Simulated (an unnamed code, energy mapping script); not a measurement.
## GdTe in the rock-salt structure: J from the energies of magnetic orders

Aim: the exchange couplings of GdTe in the rock-salt structure from the energies of a few collinear orders, and the ordering temperature that they give.

Program: the unnamed code. Level of theory: RPBE with U = 6 eV on Gd f, ortho-atomic projectors; plane waves, U on orthogonalised atomic orbitals unless named otherwise, collinear spin, no spin–orbit coupling. Results are calculated unless marked as measured.

Report form: the programs' logs are mostly left out.

## Step 1: The structure

Symmetry: Fm-3m, No. 225, cubic system. The conventional cell has a = 6.236 Å, b = 6.236 Å, c = 6.236 Å, α = 90.00°, β = 90.00°, γ = 90.00°. Nearest to Gd lie 6 Te at 3.12 Å. Nearest to Te lie 6 Gd at 3.12 Å. rocksalt prototype, lattice guessed from radii. Farther neighbours and most contacts between anions are not listed.

This cell was built for the study (rocksalt prototype, lattice guessed from radii), not taken from an experiment; the compound need not form in this structure.

The cell was relaxed beforehand in the unnamed code under PBE with U = 6 eV on Gd f, ortho-atomic projectors, from parallel moments.

The U corrects the self-interaction that lets semilocal functionals spread d and f electrons too far. Its value here is typed, not computed.

## Step 2: One set of occupation matrices for all orders

A corrected shell can settle in several orbital fillings. One parallel run, with an occupation width a fifth wider than the orders use, therefore is to supply the occupation matrices. All orders start from them.

The input, input.yaml:

```yaml
crystal:
  lattice:
    - [0.0, 3.117913849, 3.117913849]
    - [3.117913849, 0.0, 3.117913849]
    - [3.117913849, 3.117913849, 0.0]
  atoms:
    - { symbol: Gd, position: [0.0, 0.0, 0.0], spin: 7.0 }
    - { symbol: Te, position: [0.5, 0.5, 0.5] }
magnetization:
  spin_polarized: true
kpoints:
  mp_grid: { grid: [10, 10, 10] }
hamiltonian:
  xc: rpbe
  hubbard:
    sites: [{ species: Gd, l: f, u_eff: 6.0 }]
    projectors: ortho-atomic
scf:
  occupations: { method: fermi_dirac, width: 0.06 }
output:
  eigenvalues: true
```

The run is started by

```console
$ dft run input.yaml --threads 4 --pin off --max-ram 8192MiB --backend cpu --events-out ev --progress --plain --runs-dir out
```

The job ended after 3.8 s (4 threads of Arm Neoverse V2, shared host; peak memory 0.51 GiB).

This step gave:

```yaml
final_state: ferromagnetic
electrons_in_the_corrected_shells: 7.021 e
largest_moment: 7.16 μB
```

## Step 3: Run 1 (parallel; cell A, 4 atoms)

The parallel order is the zero of energy for this cell and mesh.

The input, input.yaml:

```yaml
crystal:
  lattice:
    - [0.0, -3.117913849, -3.117913849]
    - [0.0, 3.117913849, -3.117913849]
    - [6.235827698, 0.0, 0.0]
  atoms:
    - { symbol: Gd, position: [0.5, 0.5, 0.5], spin: 7.0 }
    - { symbol: Gd, position: [0.0, 0.0, 0.0], spin: 7.0 }
    - { symbol: Te, position: [0.5, 0.5, 0.0] }
    - { symbol: Te, position: [0.0, 0.0, 0.5] }
magnetization:
  spin_polarized: true
kpoints:
  mp_grid: { grid: [8, 8, 6] }
hamiltonian:
  xc: rpbe
  hubbard:
    sites:
      - { species: Gd, l: f, u_eff: 6.0 }
      - { site: 0, l: f, u_eff: 6.0, starting_ns: [{ spin: up, occupation_matrix: gd1_major }, { spin: down, occupation_matrix: gd1_minor }] }
      - { site: 1, l: f, u_eff: 6.0, starting_ns: [{ spin: up, occupation_matrix: gd1_major }, { spin: down, occupation_matrix: gd1_minor }] }
    projectors: ortho-atomic
    occupation_matrices:
      gd1_major:
        matrix:
          - [0.999, 0.0, 0.0, 0.0, 0.0, 0.0, 0.0]
          - [0.0, 0.999, 0.0, 0.0, 0.0, 0.0, 0.0]
          - [0.0, 0.0, 0.999, 0.0, 0.0, 0.0, 0.0]
          - [0.0, 0.0, 0.0, 0.999, 0.0, 0.0, 0.0]
          - [0.0, 0.0, 0.0, 0.0, 0.999, 0.0, 0.0]
          - [0.0, 0.0, 0.0, 0.0, 0.0, 0.999, 0.0]
          - [0.0, 0.0, 0.0, 0.0, 0.0, 0.0, 0.999]
      gd1_minor:
        matrix:
          - [0.006, 0.0, 0.0, 0.0, 0.0, 0.0, 0.0]
          - [0.0, 0.004, 0.0, 0.0, 0.0, -0.002, 0.0]
          - [0.0, 0.0, 0.004, 0.0, 0.0, 0.0, 0.002]
          - [0.0, 0.0, 0.0, 0.003, 0.0, 0.0, 0.0]
          - [0.0, 0.0, 0.0, 0.0, 0.001, 0.0, 0.0]
          - [0.0, -0.002, 0.0, 0.0, 0.0, 0.005, 0.0]
          - [0.0, 0.0, 0.002, 0.0, 0.0, 0.0, 0.005]
scf:
  occupations: { method: fermi_dirac, width: 0.05 }
output:
  eigenvalues: true
```

Run time: 24 s. Hardware: 4 threads; peak memory 1.1 GiB; 89 s of CPU time.

Spin moment in the sphere by atom:

| atom | spin moment in the sphere (μB) |
| --- | --- |
| Gd1 | 7.18 |
| Gd2 | 7.18 |
| Te3 | -0.04 |
| Te4 | -0.04 |

The run ends ferromagnetic.

## Step 4: Run 2 (compensated +−; cell A, 4 atoms)

This order reverses 8 of the 12 neighbours at 4.41 Å and 0 of the 6 neighbours at 6.24 Å, counted for an average magnetic atom.

input.yaml, as its differences from that of step 3:

```diff
@@ -7,3 +7,3 @@
     - { symbol: Gd, position: [0.5, 0.5, 0.5], spin: 7.0 }
-    - { symbol: Gd, position: [0.0, 0.0, 0.0], spin: 7.0 }
+    - { symbol: Gd, position: [0.0, 0.0, 0.0], spin: -7.0 }
     - { symbol: Te, position: [0.5, 0.5, 0.0] }
@@ -20,3 +20,3 @@
       - { site: 0, l: f, u_eff: 6.0, starting_ns: [{ spin: up, occupation_matrix: gd1_major }, { spin: down, occupation_matrix: gd1_minor }] }
-      - { site: 1, l: f, u_eff: 6.0, starting_ns: [{ spin: up, occupation_matrix: gd1_major }, { spin: down, occupation_matrix: gd1_minor }] }
+      - { site: 1, l: f, u_eff: 6.0, starting_ns: [{ spin: up, occupation_matrix: gd1_minor }, { spin: down, occupation_matrix: gd1_major }] }
     projectors: ortho-atomic
```

Run time: 21 s. Hardware: 4 threads; peak memory 1.1 GiB; 82 s of CPU time.

Spin moment in the sphere by atom:

```csv
atom,spin moment in the sphere (μB)
Gd1,7.15
Gd2,-7.15
Te3,0.01
Te4,-0.01
```

The run ends antiferromagnetic, 8.02 meV a magnetic atom above the parallel order of its cell (energies taken at zero occupation width, not the printed F).

## Step 5: Order 3: parallel, cell B of 4 atoms

The parallel order again, as the reference for this cell.

This run holds the same structure in another cell (c 6.236 → 7.637 Å, α 90.0 → 73.2°, β 90.0 → 73.2°, γ 90.0 → 60.0°).

input.yaml, as its differences from that of step 4:

```diff
@@ -3,9 +3,9 @@
     - [0.0, -3.117913849, -3.117913849]
-    - [0.0, 3.117913849, -3.117913849]
-    - [6.235827698, 0.0, 0.0]
+    - [-3.117913849, 0.0, -3.117913849]
+    - [3.117913849, 3.117913849, -6.235827698]
   atoms:
     - { symbol: Gd, position: [0.5, 0.5, 0.5], spin: 7.0 }
-    - { symbol: Gd, position: [0.0, 0.0, 0.0], spin: -7.0 }
-    - { symbol: Te, position: [0.5, 0.5, 0.0] }
-    - { symbol: Te, position: [0.0, 0.0, 0.5] }
+    - { symbol: Gd, position: [0.0, 0.0, 0.0], spin: 7.0 }
+    - { symbol: Te, position: [0.75, 0.75, 0.75] }
+    - { symbol: Te, position: [0.25, 0.25, 0.25] }
 magnetization:
@@ -13,3 +13,3 @@
 kpoints:
-  mp_grid: { grid: [8, 8, 6] }
+  mp_grid: { grid: [10, 10, 10] }
 hamiltonian:
@@ -20,3 +20,3 @@
       - { site: 0, l: f, u_eff: 6.0, starting_ns: [{ spin: up, occupation_matrix: gd1_major }, { spin: down, occupation_matrix: gd1_minor }] }
-      - { site: 1, l: f, u_eff: 6.0, starting_ns: [{ spin: up, occupation_matrix: gd1_minor }, { spin: down, occupation_matrix: gd1_major }] }
+      - { site: 1, l: f, u_eff: 6.0, starting_ns: [{ spin: up, occupation_matrix: gd1_major }, { spin: down, occupation_matrix: gd1_minor }] }
     projectors: ortho-atomic
```

Wall time 84 s (4 threads); peak memory 2.6 GiB.

The run ends ferromagnetic. For each magnetic atom its energy differs from the parallel run of the first cell by 2.02 meV, an error that one common reference would have brought in.

## Step 6: Compensated +− start in cell B (4 atoms)

This order reverses 6 of the 12 neighbours at 4.41 Å and 6 of the 6 neighbours at 6.24 Å, counted for an average magnetic atom.

input.yaml, as its differences from that of step 5:

```diff
@@ -7,3 +7,3 @@
     - { symbol: Gd, position: [0.5, 0.5, 0.5], spin: 7.0 }
-    - { symbol: Gd, position: [0.0, 0.0, 0.0], spin: 7.0 }
+    - { symbol: Gd, position: [0.0, 0.0, 0.0], spin: -7.0 }
     - { symbol: Te, position: [0.75, 0.75, 0.75] }
@@ -20,3 +20,3 @@
       - { site: 0, l: f, u_eff: 6.0, starting_ns: [{ spin: up, occupation_matrix: gd1_major }, { spin: down, occupation_matrix: gd1_minor }] }
-      - { site: 1, l: f, u_eff: 6.0, starting_ns: [{ spin: up, occupation_matrix: gd1_major }, { spin: down, occupation_matrix: gd1_minor }] }
+      - { site: 1, l: f, u_eff: 6.0, starting_ns: [{ spin: up, occupation_matrix: gd1_minor }, { spin: down, occupation_matrix: gd1_major }] }
     projectors: ortho-atomic
```

It took 36 s on 4 threads; peak memory 2.5 GiB.

The run ends antiferromagnetic, 27.87 meV a magnetic atom below the parallel order of its cell (energies taken at zero occupation width, not the printed F).

## Step 7: Run 5 (parallel; cell C, 6 atoms)

input.yaml, as its differences from that of step 6:

```diff
@@ -2,10 +2,12 @@
   lattice:
-    - [0.0, -3.117913849, -3.117913849]
+    - [0.0, 3.117913849, 3.117913849]
     - [-3.117913849, 0.0, -3.117913849]
-    - [3.117913849, 3.117913849, -6.235827698]
+    - [-6.235827698, -6.235827698, 6.235827698]
   atoms:
-    - { symbol: Gd, position: [0.5, 0.5, 0.5], spin: 7.0 }
-    - { symbol: Gd, position: [0.0, 0.0, 0.0], spin: -7.0 }
-    - { symbol: Te, position: [0.75, 0.75, 0.75] }
-    - { symbol: Te, position: [0.25, 0.25, 0.25] }
+    - { symbol: Gd, position: [0.0, 0.0, 0.0], spin: 7.0 }
+    - { symbol: Gd, position: [0.333333333, 0.666666667, 0.666666667], spin: 7.0 }
+    - { symbol: Gd, position: [0.666666667, 0.333333333, 0.333333333], spin: 7.0 }
+    - { symbol: Te, position: [0.666666667, 0.333333333, 0.833333333] }
+    - { symbol: Te, position: [0.0, 0.0, 0.5] }
+    - { symbol: Te, position: [0.333333333, 0.666666667, 0.166666667] }
 magnetization:
@@ -13,3 +15,3 @@
 kpoints:
-  mp_grid: { grid: [10, 10, 10] }
+  mp_grid: { grid: [10, 10, 4] }
 hamiltonian:
@@ -20,3 +22,4 @@
       - { site: 0, l: f, u_eff: 6.0, starting_ns: [{ spin: up, occupation_matrix: gd1_major }, { spin: down, occupation_matrix: gd1_minor }] }
-      - { site: 1, l: f, u_eff: 6.0, starting_ns: [{ spin: up, occupation_matrix: gd1_minor }, { spin: down, occupation_matrix: gd1_major }] }
+      - { site: 1, l: f, u_eff: 6.0, starting_ns: [{ spin: up, occupation_matrix: gd1_major }, { spin: down, occupation_matrix: gd1_minor }] }
+      - { site: 2, l: f, u_eff: 6.0, starting_ns: [{ spin: up, occupation_matrix: gd1_major }, { spin: down, occupation_matrix: gd1_minor }] }
     projectors: ortho-atomic
```

Run time: 62 s. Hardware: 4 threads; peak memory 2.5 GiB.

The run ends ferromagnetic. For each magnetic atom its energy differs from the parallel run of the first cell by 0.94 meV, an error that one common reference would have brought in.

## Step 8: Uncompensated ++− start in cell C (6 atoms)

This order reverses 4 of the 12 neighbours at 4.41 Å and 4 of the 6 neighbours at 6.24 Å, counted for an average magnetic atom.

input.yaml, as its differences from that of step 7:

```diff
@@ -8,3 +8,3 @@
     - { symbol: Gd, position: [0.333333333, 0.666666667, 0.666666667], spin: 7.0 }
-    - { symbol: Gd, position: [0.666666667, 0.333333333, 0.333333333], spin: 7.0 }
+    - { symbol: Gd, position: [0.666666667, 0.333333333, 0.333333333], spin: -7.0 }
     - { symbol: Te, position: [0.666666667, 0.333333333, 0.833333333] }
@@ -23,3 +23,3 @@
       - { site: 1, l: f, u_eff: 6.0, starting_ns: [{ spin: up, occupation_matrix: gd1_major }, { spin: down, occupation_matrix: gd1_minor }] }
-      - { site: 2, l: f, u_eff: 6.0, starting_ns: [{ spin: up, occupation_matrix: gd1_major }, { spin: down, occupation_matrix: gd1_minor }] }
+      - { site: 2, l: f, u_eff: 6.0, starting_ns: [{ spin: up, occupation_matrix: gd1_minor }, { spin: down, occupation_matrix: gd1_major }] }
     projectors: ortho-atomic
```

Wall time 78 s (4 threads); peak memory 2.6 GiB.

The run ends ferrimagnetic, 10.39 meV a magnetic atom below the parallel order of its cell (energies taken at zero occupation width, not the printed F).

## Step 9: Order 7: parallel, cell D of 6 atoms

A new cell needs its own zero of energy.

This run holds the same structure in another cell (c 10.801 → 9.860 Å, α 90.0 → 102.9°, β 90.0 → 102.9°, γ 120.0 → 90.0°).

input.yaml, as its differences from that of step 8:

```diff
@@ -3,11 +3,11 @@
     - [0.0, 3.117913849, 3.117913849]
-    - [-3.117913849, 0.0, -3.117913849]
-    - [-6.235827698, -6.235827698, 6.235827698]
+    - [0.0, 3.117913849, -3.117913849]
+    - [-9.353741547, -3.117913849, 0.0]
   atoms:
     - { symbol: Gd, position: [0.0, 0.0, 0.0], spin: 7.0 }
-    - { symbol: Gd, position: [0.333333333, 0.666666667, 0.666666667], spin: 7.0 }
-    - { symbol: Gd, position: [0.666666667, 0.333333333, 0.333333333], spin: -7.0 }
-    - { symbol: Te, position: [0.666666667, 0.333333333, 0.833333333] }
-    - { symbol: Te, position: [0.0, 0.0, 0.5] }
-    - { symbol: Te, position: [0.333333333, 0.666666667, 0.166666667] }
+    - { symbol: Gd, position: [0.333333333, 0.333333333, 0.666666667], spin: 7.0 }
+    - { symbol: Gd, position: [0.666666667, 0.666666667, 0.333333333], spin: 7.0 }
+    - { symbol: Te, position: [0.833333333, 0.833333333, 0.666666667] }
+    - { symbol: Te, position: [0.166666667, 0.166666667, 0.333333333] }
+    - { symbol: Te, position: [0.5, 0.5, 0.0] }
 magnetization:
@@ -15,3 +15,3 @@
 kpoints:
-  mp_grid: { grid: [10, 10, 4] }
+  mp_grid: { grid: [9, 9, 9] }
 hamiltonian:
@@ -23,3 +23,3 @@
       - { site: 1, l: f, u_eff: 6.0, starting_ns: [{ spin: up, occupation_matrix: gd1_major }, { spin: down, occupation_matrix: gd1_minor }] }
-      - { site: 2, l: f, u_eff: 6.0, starting_ns: [{ spin: up, occupation_matrix: gd1_minor }, { spin: down, occupation_matrix: gd1_major }] }
+      - { site: 2, l: f, u_eff: 6.0, starting_ns: [{ spin: up, occupation_matrix: gd1_major }, { spin: down, occupation_matrix: gd1_minor }] }
     projectors: ortho-atomic
```

It took 70 s on 4 threads; peak memory 2.7 GiB; 4.5 min of CPU time.

The run ends ferromagnetic. For each magnetic atom its energy differs from the parallel run of the first cell by 2.25 meV, an error that one common reference would have brought in.

## Step 10: Uncompensated ++− start in cell D (6 atoms)

This order reverses 5.33 of the 12 neighbours at 4.41 Å and 1.33 of the 6 neighbours at 6.24 Å, counted for an average magnetic atom.

input.yaml, as its differences from that of step 9:

```diff
@@ -8,3 +8,3 @@
     - { symbol: Gd, position: [0.333333333, 0.333333333, 0.666666667], spin: 7.0 }
-    - { symbol: Gd, position: [0.666666667, 0.666666667, 0.333333333], spin: 7.0 }
+    - { symbol: Gd, position: [0.666666667, 0.666666667, 0.333333333], spin: -7.0 }
     - { symbol: Te, position: [0.833333333, 0.833333333, 0.666666667] }
@@ -23,3 +23,3 @@
       - { site: 1, l: f, u_eff: 6.0, starting_ns: [{ spin: up, occupation_matrix: gd1_major }, { spin: down, occupation_matrix: gd1_minor }] }
-      - { site: 2, l: f, u_eff: 6.0, starting_ns: [{ spin: up, occupation_matrix: gd1_major }, { spin: down, occupation_matrix: gd1_minor }] }
+      - { site: 2, l: f, u_eff: 6.0, starting_ns: [{ spin: up, occupation_matrix: gd1_minor }, { spin: down, occupation_matrix: gd1_major }] }
     projectors: ortho-atomic
```

Run time: 85 s. Hardware: 4 threads; peak memory 2.7 GiB; 5.6 min of CPU time.

The run ends ferrimagnetic, 8.36 meV a magnetic atom below the parallel order of its cell (energies taken at zero occupation width, not the printed F).

## Step 11: From energies to couplings

Each energy difference is a sum of couplings weighted by the pairs that the order reverses. A few near shells are fitted to the differences by least squares. Energies are those extrapolated to zero occupation width, not the free energies F.

The orders side by side; each is measured from the parallel order in the same cell and on the same mesh:

```
                      order  atoms  energy (meV a magnetic atom)  moments (μB)  moments kept as typed  opposed neighbours at 4.41, 6.24 Å
         parallel in cell A      4                          0.00          7.18                    yes                                0, 0
   compensated +− in cell A      4                          8.02          7.15                    yes                                8, 0
         parallel in cell B      4                          0.00          7.17                    yes                                0, 0
   compensated +− in cell B      4                        -27.87          7.22                    yes                                6, 6
         parallel in cell C      6                          0.00          7.17                    yes                                0, 0
uncompensated ++− in cell C      6                        -10.39  7.19 to 7.20                    yes                                4, 4
         parallel in cell D      6                          0.00          7.16                    yes                                0, 0
uncompensated ++− in cell D      6                         -8.36          7.17                    yes                          5.33, 1.33
```

Couplings from the energies, with E = −Σ J e·e over ordered pairs:

| pair | distance (Å) | neighbours | J (meV) |
| --- | --- | --- | --- |
| Gd–Gd | 4.41 | 12 | 0.330 |
| Gd–Gd | 6.24 | 6 | -2.41 |

Adding the shell at 7.64 Å gives 0.49, -2.4 and -0.070 meV.

Limits of this fit: it misses the energies by up to 6.2 meV, so no temperature is drawn.

## Step 12: Against another level

The first set of orders, under PBE+U (6 eV), took 23 min of CPU time summed over its finished orders (seed run apart), these 30 min.

```
        quantity  this set  first set
J at 4.41 Å, meV     0.330      0.310
J at 6.24 Å, meV     -2.41      -2.33
```

The coupling that led in the first set goes from -2.33 to -2.41 meV.

## Step 13: Outcome

```
lowest order tried                    : compensated +− in cell B
largest fitted value, Gd–Gd at 6.24 Å : -2.41 meV
```

**Reading.** Of the orders tried, GdTe in the rock-salt structure prefers the order “compensated +− in cell B” under RPBE+U (6 eV), with 6 of 12 neighbours at 4.41 Å and 6 of 6 neighbours at 6.24 Å opposed. The coupling at 6.24 Å is 1.0 times that of the first set, at 1.3 times the CPU time. The largest fitted coupling is the Gd–Gd pair at 6.24 Å, antiferromagnetic at -2.4 meV, across a ligand at about 180°. The orders also reverse pairs at 7.64 and 8.82 Å, which are not fitted, so the fitted values hold their part too. With 4 differences for 2 couplings the fit misses by 6.2 meV at most, which is not small: farther shells, terms beyond the Heisenberg form or the mesh can cause that. In the fitted orders moments change by up to 0.8 % against the parallel run of the same cell, so their size stays put. Every order is gapless on its mesh at this level. In a metal exchange reaches farther, and a short model of fixed moments is less apt. The cell was built from a prototype and relaxed; a distortion that needs a larger cell, or another structure that the compound may prefer, is not captured.

[Logs and program files are shortened in this print: banners, set-up blocks, solver, clock and traceback lines can be left out without a mark of their own.]

[Logs are printed without paths, hosts, clocks, repeated set-up lines and the standing remarks that a program may print on its own settings, such as how far it seeks lower states.]

[Hosts, paths, dates, database ids (printed as entryN), source tags and the programs' standing remarks are cut or masked in the printed files.]

[Where a cell is said to come from a database of computed structures, the database is the Materials Project.]
